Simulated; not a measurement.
Records of electronic-structure calculations.

```cif
data_hfsi
_symmetry_space_group_name_H-M 'Pm-3m'
_symmetry_Int_Tables_number 221
_cell_length_a 3.2233
_cell_length_b 3.2233
_cell_length_c 3.2233
_cell_angle_alpha 90.000
_cell_angle_beta 90.000
_cell_angle_gamma 90.000
_cell_volume 33.49
loop_
_atom_site_label
_atom_site_type_symbol
_atom_site_symmetry_multiplicity
_atom_site_Wyckoff_symbol
_atom_site_fract_x
_atom_site_fract_y
_atom_site_fract_z
_atom_site_occupancy
Hf1 Hf 1 a 0.00000 0.00000 0.00000 1
Si1 Si 1 b 0.50000 0.50000 0.50000 1
_calc_subject 'Lattice dynamics of HfSi (model cell, started as CsCl type)'
_calc_method 'DFT LDA, scalar-relativistic, plane waves, PAW'
_calc_program 'unnamed code'
_calc_settings_of_one_run 'cutoff 420 eV, 16×16×16 k-mesh, 4×4×4 q-mesh, Methfessel-Paxton occupations, smearing width 0.2 eV'
_calc_cost '4 runs, 11 min in all on 4 threads of Arm Neoverse V2, shared host (the runs of this entry)'
_calc_notes 'The structure was built from a prototype and need not be the compound’s stable phase. The program’s warnings: vibrations at or below zero. With no gap, or one that is small against the smearing, the frequencies hang on the k mesh and the smearing, most of all near Kohn anomalies. Spin-orbit coupling is left out, which can matter for the heavy elements here. The starting cell was built on a prototype and not taken from a measurement, so the phase need not exist. These are harmonic frequencies at zero temperature: anharmonic shifts, linewidths and thermal expansion are left out.'
_calc_space_group_after_relaxation_within_0p01_a 'Pm-3m'
_calc_volume_per_atom '16.7 Å³'
_calc_electronic_character 'no gap on this mesh'
_calc_highest_optical_mode_at_the_zone_centre_no_lo_to_term '225 cm⁻¹'
_calc_lowest_optical_zone_centre_mode '225 cm⁻¹'
_calc_lowest_mode_on_the_q_mesh_acoustic_modes_at_gamma_apart '-97.0 cm⁻¹'
_calc_highest_frequency_on_the_path_or_at_a_solved_wavevector '250 cm⁻¹'
_calc_imaginary_modes_on_the_4x4x4_q_mesh 'yes'
```

[Logs are printed without paths, hosts, clocks, repeated set-up lines and the standing remarks that a program may print on its own settings, such as how far it seeks lower states.]

[Hosts, paths, dates, database ids (printed as entryN), source tags and the programs' standing remarks are cut or masked in the printed files.]
